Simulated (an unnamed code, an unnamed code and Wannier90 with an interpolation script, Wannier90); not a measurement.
# G0W0 band structure of Germanium (Fd-3m, 2 atoms a cell), part 2 of 3

Aim: the G0W0 bands of Germanium (Fd-3m, 2 atoms a cell) along the symmetry lines, with the gap off the mesh.

unnamed code; r2SCAN, Wannier functions and G0W0, plane waves, PAW. Known limits of the many-body steps: not at the basis limit; mesh may overstate the screening; no spin-orbit coupling; coarse k mesh.

So far. Step 2 (r2SCAN bands): The gap is direct, at Γ.

### 4. Wannier functions by Wannier90 (Ge:4s Ge:4p) on 16×16×16

Localised functions give a small Hamiltonian that interpolates between mesh points at no cost.

This step: maximally localised Wannier functions from the overlaps of r2SCAN states (plane waves, PAW).

w.win

```
num_iter = 1200
conv_tol = 1.0e-8
conv_window = 5
dis_num_iter = 4000
dis_conv_tol = 1.0e-8
dis_mix_ratio = 0.7
write_hr = true
use_ws_distance = false
num_print_cycles = 50
! dft wannier90 interface
! projections by site (counted from 0) and shell: 0 4S, 1 4S, 0 4P, 1 4P
! states of the run's bands (counted from 1): 1-22
num_bands = 22
num_wann  = 8
dis_win_min = -5.07
dis_win_max = 19.51
dis_froz_min = -5.07
dis_froz_max = 11.02
guiding_centres = true

begin unit_cell_cart
Ang
                      0.0                  2.82891                  2.82891
                  2.82891                      0.0                  2.82891
                  2.82891                  2.82891                      0.0
end unit_cell_cart

begin atoms_frac
Ge                       0.5                      0.5                      0.5
Ge                      0.75                     0.75                     0.75
end atoms_frac

mp_grid = 16 16 16

[... the mesh's points ...]
```

Launch:

```bash
$ OMP_NUM_THREADS=1 mpirun -n 8 wannier90.x w > wannier90.x.log
```

Numbers of over 12 decimals in the logs are rounded to 6 here.

What it wrote:

```text
TEM
                                    ------

                              Lattice Vectors (Ang)
                    a_1     0.000000   2.828910   2.828910
                    a_2     2.828910   0.000000   2.828910
                    a_3     2.828910   2.828910   0.000000

                   Unit Cell Volume:      45.27802  (Ang^3)

                        Reciprocal-Space Vectors (Ang^-1)
                    b_1    -1.110531   1.110531   1.110531
                    b_2     1.110531  -1.110531   1.110531
                    b_3     1.110531   1.110531  -1.110531

 *----------------------------------------------------------------------------*
 |   Site       Fractional Coordinate          Cartesian Coordinate (Ang)     |
 +----------------------------------------------------------------------------+
 | ge   1   0.50000   0.50000   0.50000   |    2.82891   2.82891   2.82891    |
 | ge   2   0.75000   0.75000   0.75000   |    4.24336   4.24336   4.24336    |
 *----------------------------------------------------------------------------*
                                ------------
                                K-POINT GRID
                                ------------

             Grid size = 16 x 16 x 16      Total points = 4096

 *---------------------------------- MAIN ------------------------------------*
 |  Number of Wannier Functions               :                 8             |
 |  Number of Objective Wannier Functions     :                 8             |
 |  Number of input Bloch states              :                22             |
 |  Output verbosity (1=low, 5=high)          :                 1             |
 |  Timing Level (1=low, 5=high)              :                 1             |
 |  Optimisation (0=memory, 3=speed)          :                 3             |
 |  Length Unit                               :               Ang             |
 |  Post-processing setup (write *.nnkp)      :                 F             |
 |  Using Gamma-only branch of algorithms     :                 F             |
 *----------------------------------------------------------------------------*
 *------------------------------- WANNIERISE ---------------------------------*
 |  Total number of iterations                :              1200             |
 |  Number of CG steps before reset           :                 5             |
 |  Trial step length for line search         :             2.000             |
 |  Convergence tolerence                     :         0.100E-07             |
 |  Convergence window                        :                 5             |
 |  Iterations between writing output         :                50             |
 |  Iterations between backing up to disk     :               100             |
 |  Write r^2_nm to file                      :                 F             |
 |  Write xyz WF centres to file              :                 F             |
 |  Write on-site energies <0n|H|0n> to file  :                 F             |
 |  Use guiding centre to control phases      :                 T             |
 |  Use phases for initial projections        :                 F             |
 |  Iterations before starting guiding centres:                 0             |
 |  Iterations between using guiding centres  :                 1             |
 *----------------------------------------------------------------------------*
 *------------------------------- DISENTANGLE --------------------------------*
 |  Using band disentanglement                :                 T             |
 |  Total number of iterations                :              4000             |
 |  Mixing ratio                              :             0.700             |
 |  Convergence tolerence                     :         1.000E-08             |
 |  Convergence window                        :                 3             |
 *----------------------------------------------------------------------------*
 *-------------------------------- PLOTTING ----------------------------------*
 |  Plotting Hamiltonian in WF basis          :                 T             |
 *----------------------------------------------------------------------------*

 *---------------------------------- K-MESH ----------------------------------*
 +----------------------------------------------------------------------------+
 |                    Distance to Nearest-Neighbour Shells                    |
 |                    ------------------------------------                    |
 |          Shell             Distance (Ang^-1)          Multiplicity         |
 |          -----             -----------------          ------------         |
 |             1                   0.120219                      8            |
 |             2                   0.138816                      6            |
 |             3                   0.196316                     12            |
 |             4                   0.230201                     24            |
 |             5                   0.240437                      8            |
 |             6                   0.277633                      6            |
 |             7                   0.302543                     24            |
 |             8                   0.310403                     24            |
[...]
+----------------------------------------------------------------------------+
   Number of target bands to extract:    8

                   Unitarised projection of Wannier functions
                   ------------------------------------------
   A_mn = <psi_m|g_n> --> S = A.A^+ --> U = S^-1/2.A
   In dis_project... done
   Using an inner window (linner = T)
   In dis_proj_froz... done

                   Extraction of optimally-connected subspace
                   ------------------------------------------
 +---------------------------------------------------------------------+<-- DIS
 |  Iter     Omega_I(i-1)      Omega_I(i)      Delta (frac.)           |<-- DIS
 +---------------------------------------------------------------------+<-- DIS
       1      29.41045515      25.56558497       1.504E-01                <-- DIS
       2      26.21504022      24.02224678       9.128E-02                <-- DIS
       3      24.43387378      23.03877876       6.055E-02                <-- DIS
      50      19.76587304      19.76517601       3.527E-05                <-- DIS
     100      19.76230561      19.76229515       5.293E-07                <-- DIS
     150      19.76229126      19.76229088       1.930E-08                <-- DIS

             <<<      Delta < 1.000E-08  over  3 iterations     >>>
             <<< Disentanglement convergence criteria satisfied >>>

        Final Omega_I    19.76229087 (Ang^2)

 +----------------------------------------------------------------------------+

 Writing checkpoint file w.chk... done

 *------------------------------- WANNIERISE ---------------------------------*
 +--------------------------------------------------------------------+<-- CONV
 | Iter  Delta Spread     RMS Gradient      Spread (Ang^2)            |<-- CONV
 +--------------------------------------------------------------------+<-- CONV

 ------------------------------------------------------------------------------
 Initial State
  WF centre and spread    1  (  2.828910,  2.828910,  2.828910 )     2.82197559
  WF centre and spread    2  (  4.243365,  4.243365,  4.243365 )     2.82197559
  WF centre and spread    3  (  2.828910,  2.828910,  2.828910 )     3.81317531
  WF centre and spread    4  (  2.828910,  2.828910,  2.828910 )     3.81317531
  WF centre and spread    5  (  2.828910,  2.828910,  2.828910 )     3.81317531
  WF centre and spread    6  (  4.243365,  4.243365,  4.243365 )     3.81317531
  WF centre and spread    7  (  4.243365,  4.243365,  4.243365 )     3.81317531
  WF centre and spread    8  (  4.243365,  4.243365,  4.243365 )     3.81317531
  Sum of centres and spreads ( 28.289100, 28.289100, 28.289100 )    28.52300303

      0     0.285E+02     0.0000000000       28.5230030301       4.03  <-- CONV
        O_D=      0.2179295 O_OD=      8.5427827 O_TOT=     28.5230030 <-- SPRD
 ------------------------------------------------------------------------------
 Cycle:      1
  WF centre and spread    1  (  2.828910,  2.828910,  2.828910 )     2.71418027
  WF centre and spread    2  (  4.243365,  4.243365,  4.243365 )     2.71418027
[...]
Sum of centres and spreads ( 28.289100, 28.289100, 28.289100 )    28.18525529

      1    -0.338E+00     0.1977009668       28.1852552936       4.09  <-- CONV
        O_D=      0.1897641 O_OD=      8.2332004 O_TOT=     28.1852553 <-- SPRD
 Delta: O_D= -0.2816544E-01 O_OD= -0.3095823E+00 O_TOT= -0.3377477E+00 <-- DLTA
 ------------------------------------------------------------------------------
 Cycle:     50
[...]
Sum of centres and spreads ( 28.289100, 28.289100, 28.289100 )    26.36586550

     50    -0.356E-04     0.0026409489       26.3658655034       6.51  <-- CONV
        O_D=      0.1581393 O_OD=      6.4454354 O_TOT=     26.3658655 <-- SPRD
 Delta: O_D= -0.8763406E-05 O_OD= -0.2685050E-04 O_TOT= -0.3561390E-04 <-- DLTA
 ------------------------------------------------------------------------------
 Cycle:    100
[...]
Sum of centres and spreads ( 28.289100, 28.289100, 28.289100 )    26.36566466

    100    -0.618E-07     0.0000792852       26.3656646627       8.74  <-- CONV
        O_D=      0.1582594 O_OD=      6.4451144 O_TOT=     26.3656647 <-- SPRD
 Delta: O_D=  0.4675168E-06 O_OD= -0.5292843E-06 O_TOT= -0.6176749E-07 <-- DLTA
 ------------------------------------------------------------------------------

             <<<     Delta < 1.000E-08  over  5 iterations     >>>
             <<< Wannierisation convergence criteria satisfied >>>

 Final State
[...]
WF centre and spread    4  (  2.828910,  2.828910,  2.828910 )     3.84500702
  WF centre and spread    5  (  2.828910,  2.828910,  2.828910 )     3.84500702
  WF centre and spread    6  (  4.243365,  4.243365,  4.243365 )     3.84500702
  WF centre and spread    7  (  4.243365,  4.243365,  4.243365 )     3.84500702
  WF centre and spread    8  (  4.243365,  4.243365,  4.243365 )     3.84500702
  Sum of centres and spreads ( 28.289100, 28.289100, 28.289100 )    26.36566412

         Spreads (Ang^2)       Omega I      =    19.762290870
        ================       Omega D      =     0.158263520
                               Omega OD     =     6.445109730
    Final Spread (Ang^2)       Omega Total  =    26.365664120
 ------------------------------------------------------------------------------

 Writing checkpoint file w.chk... done

 *---------------------------------------------------------------------------*
 |                               PLOTTING                                    |
 *---------------------------------------------------------------------------*

 All done: wannier90 exiting
```

This step gave:

- gauge-invariant spread: 19.76 Å²
- diagonal spread: 0.1583 Å²
- off-diagonal spread: 6.445 Å²
- total spread: 26.37 Å²
- disentanglement steps: 163
- r.m.s. interpolation error: 0.001078 eV
- r.m.s. error near the gap: 0.001689 eV

Near the gap the model misses directly solved bands by 1.7 meV r.m.s. and by 10 meV at most in the window tested. This tests the starting bands, not the corrections carried with them.

Wannier functions, by row:

```tsv
function	x (Å)	y (Å)	z (Å)	spread (Å²)	nearest atom	distance (Å)
1	2.829	2.829	2.829	1.648	Ge1	0
2	4.243	4.243	4.243	1.648	Ge2	0
3	2.829	2.829	2.829	3.845	Ge1	0
4	2.829	2.829	2.829	3.845	Ge1	0
5	2.829	2.829	2.829	3.845	Ge1	0
6	4.243	4.243	4.243	3.845	Ge2	0
7	4.243	4.243	4.243	3.845	Ge2	0
8	4.243	4.243	4.243	3.845	Ge2	0
```

Frozen up to 2.64 eV; above it the model need not follow the bands. The electronic bands at the labelled points (eV, zero at the valence-band top):

```tsv
point	band 11	band 12	band 13	band 14	band 15	band 16	band 17	band 18
Γ	-13.30	0.00	0.00	0.00	0.44	2.73	2.73	2.73
halfway	-12.24	-4.80	-2.13	-2.13	1.23	3.11	6.20	6.20
X	-9.21	-9.21	-3.22	-3.22	0.98	0.98	10.13	10.13
halfway	-9.31	-9.05	-3.80	-3.11	1.09	2.09	9.18	9.32
U	-9.71	-8.59	-4.50	-2.76	1.41	4.65	7.74	7.84
jump to K	-9.71	-8.59	-4.50	-2.76	1.41	4.65	7.74	7.84
halfway	-12.14	-5.34	-3.02	-0.93	2.30	4.07	4.74	5.57
Γ	-13.30	0.00	0.00	0.00	0.44	2.73	2.73	2.73
halfway	-12.52	-4.83	-0.93	-0.93	0.96	3.89	3.89	6.47
L	-11.10	-7.86	-1.48	-1.48	0.46	4.00	4.00	7.68
halfway	-10.56	-7.91	-3.84	-2.42	2.70	3.70	6.19	7.44
W	-9.11	-9.11	-4.05	-4.05	4.70	4.70	5.06	5.06
halfway	-9.16	-9.16	-3.69	-3.69	2.20	2.20	8.12	8.12
X	-9.21	-9.21	-3.22	-3.22	0.98	0.98	10.13	10.13
```

The same for Kohn-Sham, solved directly:

```tsv
point	band 11	band 12	band 13	band 14	band 15	band 16	band 17	band 18
Γ	-13.30	0.00	0.00	0.00	0.44	2.73	2.73	2.73
X	-9.21	-9.21	-3.22	-3.22	0.98	0.98	10.13	10.13
U	-9.71	-8.59	-4.50	-2.76	1.41	4.43	7.74	7.84
K	-9.71	-8.59	-4.50	-2.76	1.41	4.43	7.74	7.84
Γ	-13.30	0.00	0.00	0.00	0.44	2.73	2.73	2.73
L	-11.10	-7.86	-1.48	-1.48	0.46	4.00	4.00	7.68
W	-9.11	-9.11	-4.05	-4.05	4.70	4.70	5.06	5.06
X	-9.21	-9.21	-3.22	-3.22	0.98	0.98	10.13	10.13
```

The first set of electronic bands as a text plot (rows in eV, shown from -8.0 to 2.7 only):

```
    2.5 |+++    +              ++     ++              +      +
    2.1 |  ++    +     +    +++  +++                 +
    1.6 |    ++   ++      ++        +               +         +
    1.2 | +    ++   ++++++           +  +++++      +           ++
    0.7 |        ++++                        +++  +
    0.3 |+                            ++        ++
   -0.2 |**                       ********
   -0.6 | **                     *  *   * **
   -1.1 |   *                   *    *      ***
   -1.5 |    **              ***  **           *****
   -2.0 |  *   *            *       *    *          **
   -2.4 |       *          *     *                 *  *
   -2.9 |   *    ***    ***     *         *         *  *
   -3.3 |           ****          **                 *  *      **
   -3.8 |    **        *       *           *          *  *  ***
   -4.2 |               **   **  *                     *****
   -4.6 |      *          ***               *
   -5.1 |
   -5.5 |       *               *            *
   -6.0 |                      *
   -6.4 |                                     *
   -6.9 |        *           **
   -7.3 |                                      *
   -7.8 |         **        *                   *******
         Γ           X  U|K            Γ         L        W     X
```

### 5. G0W0 at every point of the mesh: 8×8×8 mesh, 208 empty bands, screening to 160 eV

G0W0 replaces the xc potential by the self-energy, built once from these orbitals. Only a window of levels is corrected, while the sums run over the empty bands that the input names.

This step: G0W0 on r2SCAN, plane waves, PAW.

input.yaml

```yaml
crystal:
  lattice:
    - [0.0, 2.82891, 2.82891]
    - [2.82891, 0.0, 2.82891]
    - [2.82891, 2.82891, 0.0]
  atoms:
    - { symbol: Ge, position: [0.5, 0.5, 0.5] }
    - { symbol: Ge, position: [0.75, 0.75, 0.75] }
kpoints:
  mp_grid: { grid: [8, 8, 8] }
hamiltonian:
  xc: r2scan
scf:
  occupations: { method: fixed }
gw:
  n_empty_bands: 208
  ecut_chi: 160.0
  qp_bands: [v4, c2]
  screening: { model: contour_deformation }
```

Launch:

```bash
$ dft run input.yaml --threads 12 --pin off --max-ram 22118MiB --backend cpu --events-out ev --progress --plain --runs-dir out
```

What it wrote:

```text
[...]
Crystal: 2 atoms, lattice volume = 45.278 Å³
Basis set: ecut = 500 eV, 1139 PW (Γ), exchange–correlation on 120×120×120 points (64 copies of the dense FFT grid, shifted against one another)
Bands: 18, of which v1, the nominal top of the filled ones, is band 14 counted from 1 (13 counted from 0)
Symmetry: 48 space group operations
[...]
k-points: 29 of 512
[...]
SCF iter   1: F=—  HF=-8605.794697 eV  |F-HF|=—  |Δ(HF+E_count)|=         —  Δρ=6.49e-3  dr2=5.98e-3  dr2_τ=4.60e-3  ethr=1.77e-3  ⟨swp⟩=4.7  Hψ=2083  notcnv=0  defer=48
[...]
SCF iter   6: F=-8605.804477 eV  HF=-8605.804477 eV  |F-HF|=1.66e-10  |Δ(HF+E_count)|=   1.12e-8  Δρ=8.43e-7  dr2=1.78e-10  dr2_τ=1.29e-11  ethr=3.96e-11  ⟨swp⟩=2.8  Hψ=2098  notcnv=0
SCF 1 converged in 6 iterations: F = -8605.804477 eV  dr2 = 1.78e-10
[...]
G₀W₀ screening: q 1/29
[... further progress lines ...]
SCF converged after 6 iterations
Free energy (F): -8605.804477 eV
[...]
Internal energy: -8605.804477 eV  (E = F + TS)
E sigma→0 (E₀):  -8605.804477 eV
Fermi energy:    8.379692 eV
[...]
--- Band table (eV; the first three rows and the last of 29) ---
  k-point 0: bands = [... 10 lower, -4.9196, 8.3797, 8.3797, 8.3797, 8.8236, 11.1056, 11.1056, 11.1056]
  k-point 1: bands = [... 10 lower, -4.7198, 6.0476, 8.0281, 8.0281, 9.7127, 11.5774, 11.5774, 12.1754]
  k-point 2: bands = [... 10 lower, -4.1399, 3.5514, 7.4507, 7.4507, 9.3379, 12.2495, 12.2495, 14.4897]
  k-point 28: bands = [... 10 lower, -0.7278, -0.7278, 4.3263, 4.3263, 13.0817, 13.0817, 13.4439, 13.4439]
--- G₀W₀: contour deformation, 8 samples at zero and on the imaginary axis and 4 off it, 512 q-points, 208 empty bands' worth ---
  eigenvalues of the whole cell's RPA ε∞ on this k-mesh (on a slab, of 1 + 4πα/V) = 47.4229, 47.4229, 47.4229; static W/v taken at q = 0 is 0.021087
  bands read: the sum over 222 bands ends inside a degenerate multiplet in 2 slots, whose members it reads at an even weight; the widest, k=0: bands 221 to 223 (counted from 1) at 2/3 each
    ik  band        ε_KS         Σx   Σc(E_QP)       V_xc       Z   E_QP_lin       E_QP  E_QP is
     0    11     -4.9196   -20.0348     6.0781   -13.9880  0.6263    -4.8883    -4.8883  root
     0    12      8.3797   -15.3988     0.4372   -14.6449  0.7659     8.0553     8.0630  root
     0    13      8.3797   -15.3988     0.4372   -14.6449  0.7659     8.0553     8.0630  root
     0    14      8.3797   -15.3988     0.4372   -14.6449  0.7659     8.0553     8.0630  root
     0    15      8.8236   -13.1154    -3.7331   -16.9622  0.7682     8.9378     8.9373  root
     0    16     11.1056    -8.4638    -4.0673   -12.5791  0.7551    11.1537    11.1536  root
     1    11     -4.7198   -20.0024     5.9990   -14.0273  0.6286    -4.6959    -4.6959  root
     1    12      6.0476   -16.1780     0.9098   -15.0210  0.7458     5.7965     5.8006  root
     1    13      8.0281   -15.1811     0.5161   -14.3567  0.7636     7.7126     7.7198  root
     1    14      8.0281   -15.1811     0.5161   -14.3567  0.7636     7.7126     7.7198  root
     1    15      9.7127   -10.9363    -3.7265   -14.7119  0.7655     9.7618     9.7617  root
     1    16     11.5774    -8.5995    -4.1950   -12.8264  0.7503    11.6094    11.6093  root
     2    11     -4.1399   -19.9261     5.7617   -14.1630  0.6391    -4.1413    -4.1413  root
     2    12      3.5514   -16.9963     2.3162   -14.4538  0.7082     3.3222     3.3252  root
[...]
28    12     -0.7278   -19.4030     4.3081   -14.9950  0.6858    -0.8283    -0.8278  root
    28    13      4.3263   -14.5528     2.0896   -12.1534  0.7150     4.0088     4.0166  root
    28    14      4.3263   -14.5528     2.0896   -12.1534  0.7150     4.0088     4.0166  root
    28    15     13.0817    -8.3207    -5.0443   -13.3281  0.7286    13.0449    13.0448  root
    28    16     13.0817    -8.3207    -5.0443   -13.3281  0.7286    13.0449    13.0448  root
```

Wall time 12 min (12 threads); peak memory 1.3 GiB.

This step gave:

```yaml
bands_summed: 222
rpa_eps_infinity_on_this_mesh_eigenvalues: 47.42, 47.42, 47.42
plane_waves_in_the_screening_matrix: 181
q_points_in_the_mesh: 512
g0w0_gap_on_the_mesh: 0.7750 eV
k_of_the_valence_top: 0, 0, 0
k_of_the_conduction_bottom: 0, 0, -0.5
starting_gap_on_the_mesh: 0.4439 eV
z_at_the_valence_top: 0.7659
z_at_the_conduction_bottom: 0.7708
least_direct_g0w0_gap_on_the_computed_points: 0.8743 eV
```

The gap on the mesh goes from 0.44 eV to 0.78 eV, a correction of +0.33 eV, though a band edge has moved to another state.

(Continued in part 3 of 3.)

[Paths, hosts, dates, memory and timing lines, banners, echoed tables and standing remarks are left out of the program output.]

[Logs are printed without paths, hosts, clocks, repeated set-up lines and the standing remarks that a program may print on its own settings, such as how far it seeks lower states.]

[Runs of the session that timed out or met a known fault of the program may be left out.]

[Hosts, paths, dates, database ids (printed as entryN), source tags and the programs' standing remarks are cut or masked in the printed files.]
